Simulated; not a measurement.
# Which metal contacts 2H-WSSe? The Schottky-Mott estimate

If a metal and one layer of 2H-WSSe lined up by their vacuum levels alone, the barrier for electrons would be the work function less the affinity, and that for holes the ionisation energy less the work function. What does that give for common contact metals?

**Method.** Plane waves with PAW datasets (the program's set soft_2), PBE. Layers: cell and atoms relaxed with a dispersion term, band edges read against the vacuum level. Here the gap is 1.79 eV, the ionisation energy 5.02 eV and the affinity 3.23 eV, on the Se face, which meets the metal (the other face differs by +0.74 eV). Metals: relaxed slabs of 7 layers at the tabulated experimental lattice constant, Fermi-Dirac smearing of 0.1 eV, Ni with spin. Labels allow 0.1 eV either way.

Results:

```
   metal  work function (eV)  barrier for electrons (eV)  barrier for holes (eV)           by the rule
Sc(0001)                3.59                        0.36                    1.43     favours electrons
 Al(111)                4.03                        0.80                    0.99               mid-gap
Hf(0001)                4.33                        1.10                    0.69         favours holes
Ti(0001)                4.37                        1.14                    0.65         favours holes
 Ag(111)                4.49                        1.26                    0.53         favours holes
 Mo(110)                4.56                        1.33                    0.46         favours holes
 Cu(111)                4.82                        1.59                    0.20         favours holes
  W(110)                4.84                        1.61                    0.18         favours holes
Ru(0001)                5.01                        1.78                    0.01   at the valence edge
 Ni(111)                5.06                        1.83                   −0.04   at the valence edge
 Pd(111)                5.24                        2.01                   −0.22  no barrier for holes
 Au(111)                5.27                        2.04                   −0.25  no barrier for holes
 Pt(111)                5.71                        2.48                   −0.69  no barrier for holes
```

**Answer.** By the rule the Fermi level lies over the conduction edge for 0, inside the gap for 9 and under the valence edge for 4 of the 13 metals. The middle of the gap lies 4.12 eV under the vacuum level: metals with a smaller work function favour electrons, those with a larger one holes. Worked for Cu(111): 4.82 − 3.23 = 1.59 eV and 5.02 − 4.82 = 0.20 eV, which add up to the gap, 1.79 eV.

Caveats: This is the limit without any interaction. A real contact lowers the metal's work function by compressing its electron tail, moves charge and can pin the Fermi level, so barriers at bonded contacts depend far less on the metal; van der Waals contacts come nearer to the rule. The layer is built from a prototype, and its stability was not tested. PBE gaps usually lie under quasiparticle gaps, which makes the two barriers together too small, and a missing barrier can be an artefact of that. Spin-orbit coupling is left out; in such layers it splits the valence bands and can move the edges by a tenth of an eV or more. The table is a selection: not every member that was run is listed.

Measured cost of this study's runs, whether or not they are used above, on shared hosts:

| run | level | formula | atoms | k-mesh | cutoff | hardware | runs | wall time |
| --- | --- | --- | --- | --- | --- | --- | --- | --- |
| cell relaxation | PBE-D4 | WSeS | 3 | 12×12×1 | 420 eV | 2 threads of Intel Xeon 6975P-C (Granite Rapids) | 1 | 30 s |
| SCF, bands and DOS | PBE-D4 | WSeS | 3 | 18×18×1 | 420 eV | 2 threads of Intel Xeon 6975P-C (Granite Rapids) | 2 | 21 s each |
| SCF and bands | PBE-D4 | WSeS | 3 | 18×18×1 | 420 eV | 2 threads of Intel Xeon 6975P-C (Granite Rapids) | 4 | 11 to 12 s each |
| relaxation of atoms | PBE-D4 | WSeS | 3 | 12×12×1 | 420 eV | 2 threads of Intel Xeon 6975P-C (Granite Rapids) | 2 | 9.1 to 9.2 s each |
| SCF | PBE | Sc | 7 | 14×14×1 | 420 eV to 1350 eV | 2 threads of Intel Xeon 6975P-C (Granite Rapids) | 3 | 40 s to 3.2 min each |
| SCF | LDA | Sc | 7 | 14×14×1 | 420 eV to 1061.2 eV | 2 threads of Intel Xeon 6975P-C (Granite Rapids) | 2 | 42 s to 3.1 min each |
| SCF | PBEsol | Sc | 7 | 14×14×1 | 420 eV | 2 threads of Intel Xeon 6975P-C (Granite Rapids) | 1 | 42 s |
| SCF | RPBE | Sc | 7 | 14×14×1 | 420 eV | 2 threads of Intel Xeon 6975P-C (Granite Rapids) | 1 | 43 s |
| SCF | r2SCAN | Sc | 7 | 14×14×1 | 500 eV | 2 threads of Intel Xeon 6975P-C (Granite Rapids) | 1 | 67 s |
| relaxation of atoms | PBE | Sc | 7 | 14×14×1 | 420 eV | 2 threads of Intel Xeon 6975P-C (Granite Rapids) | 1 | 50 s |
| SCF | PBE | Al | 7 | 16×16×1 | 420 eV to 570 eV | 2 threads of Arm Neoverse V2 | 3 | 8.6 to 12 s each |
| SCF | LDA | Al | 7 | 16×16×1 | 420 eV to 598.7 eV | 2 threads of Arm Neoverse V2 | 2 | 8.1 to 12 s each |
| SCF | PBEsol | Al | 7 | 16×16×1 | 420 eV | 2 threads of Arm Neoverse V2 | 1 | 7.6 s |
| SCF | RPBE | Al | 7 | 16×16×1 | 420 eV | 2 threads of Arm Neoverse V2 | 1 | 7.6 s |
| SCF | r2SCAN | Al | 7 | 16×16×1 | 500 eV | 2 threads of Arm Neoverse V2 | 1 | 16 s |
| relaxation of atoms | PBE | Al | 7 | 16×16×1 | 420 eV | 2 threads of Arm Neoverse V2 | 1 | 13 s |
| SCF | PBE | Hf | 7 | 15×15×1 | 420 eV to 1230 eV | 4 threads of Intel Xeon 6975P-C (Granite Rapids) | 3 | 51 s to 2.9 min each |
| SCF | LDA | Hf | 7 | 15×15×1 | 420 eV to 789.1 eV | 4 threads of Intel Xeon 6975P-C (Granite Rapids) | 2 | 45 to 48 s each |
| SCF | PBEsol | Hf | 7 | 15×15×1 | 420 eV | 4 threads of Intel Xeon 6975P-C (Granite Rapids) | 1 | 49 s |
| SCF | RPBE | Hf | 7 | 15×15×1 | 420 eV | 4 threads of Intel Xeon 6975P-C (Granite Rapids) | 1 | 49 s |
| SCF | r2SCAN | Hf | 7 | 15×15×1 | 500 eV | 4 threads of Intel Xeon 6975P-C (Granite Rapids) | 1 | 85 s |
| relaxation of atoms | PBE | Hf | 7 | 15×15×1 | 420 eV | 4 threads of Intel Xeon 6975P-C (Granite Rapids) | 1 | 2.8 min |
| SCF | PBE, spin-orbit | Hf | 7 | 15×15×1 | 420 eV | 4 threads of Intel Xeon 6975P-C (Granite Rapids) | 1 | 5.3 min |
| SCF | PBE | Ti | 7 | 16×16×1 | 420 eV to 1230 eV | 2 threads of Arm Neoverse N1 | 3 | 63 s to 7.6 min each |
| SCF | LDA | Ti | 7 | 16×16×1 | 420 eV to 1142.9 eV | 2 threads of Arm Neoverse N1 | 2 | 63 s to 6.5 min each |
| SCF | PBEsol | Ti | 7 | 16×16×1 | 420 eV | 2 threads of Arm Neoverse N1 | 1 | 62 s |
| SCF | RPBE | Ti | 7 | 16×16×1 | 420 eV | 2 threads of Arm Neoverse N1 | 1 | 60 s |
| SCF | r2SCAN | Ti | 7 | 16×16×1 | 500 eV | 2 threads of Arm Neoverse N1 | 1 | 2.1 min |
| relaxation of atoms | PBE | Ti | 7 | 16×16×1 | 420 eV | 2 threads of Arm Neoverse N1 | 1 | 3.1 min |
| SCF | PBE | various | 7 | 16×16×1 to 18×18×1 | 420 eV to 1800 eV | 4 threads of Arm Neoverse N1 | 24 | 37 s to 23 min each |
| SCF | LDA | various | 7 | 16×16×1 to 18×18×1 | 420 eV to 1251.7 eV | 4 threads of Arm Neoverse N1 | 16 | 36 s to 5.9 min each |
| SCF | PBEsol | various | 7 | 16×16×1 to 18×18×1 | 420 eV | 4 threads of Arm Neoverse N1 | 8 | 37 s to 1.7 min each |
| SCF | RPBE | various | 7 | 16×16×1 to 18×18×1 | 420 eV | 4 threads of Arm Neoverse N1 | 8 | 36 s to 1.7 min each |
| SCF | r2SCAN | various | 7 | 16×16×1 to 18×18×1 | 500 eV | 4 threads of Arm Neoverse N1 | 8 | 73 s to 3.1 min each |
| relaxation of atoms | PBE | various | 7 | 16×16×1 to 18×18×1 | 420 eV | 4 threads of Arm Neoverse N1 | 8 | 82 s to 4.4 min each |
| SCF | PBE, spin-orbit | various | 7 | 16×16×1 to 17×17×1 | 420 eV | 4 threads of Arm Neoverse N1 | 7 | 4.8 to 13 min each |
| SCF | PBE, spin-polarised | Ni | 7 | 19×19×1 | 420 eV to 1400 eV | 4 threads of Arm Neoverse N1 | 2 | 2.9 to 15 min each |
| SCF | LDA, spin-polarised | Ni | 7 | 19×19×1 | 420 eV to 1333.4 eV | 4 threads of Arm Neoverse N1 | 2 | 3.7 to 14 min each |
| SCF | PBEsol, spin-polarised | Ni | 7 | 19×19×1 | 420 eV | 4 threads of Arm Neoverse N1 | 1 | 2.9 min |
| SCF | RPBE, spin-polarised | Ni | 7 | 19×19×1 | 420 eV | 4 threads of Arm Neoverse N1 | 1 | 2.8 min |
| SCF | r2SCAN, spin-polarised | Ni | 7 | 19×19×1 | 500 eV | 4 threads of Arm Neoverse N1 | 1 | 34 min |
| relaxation of atoms | PBE, spin-polarised | Ni | 7 | 19×19×1 | 420 eV | 4 threads of Arm Neoverse N1 | 1 | 4.9 min |

[Logs are printed without paths, hosts, clocks, repeated set-up lines and the standing remarks that a program may print on its own settings, such as how far it seeks lower states.]
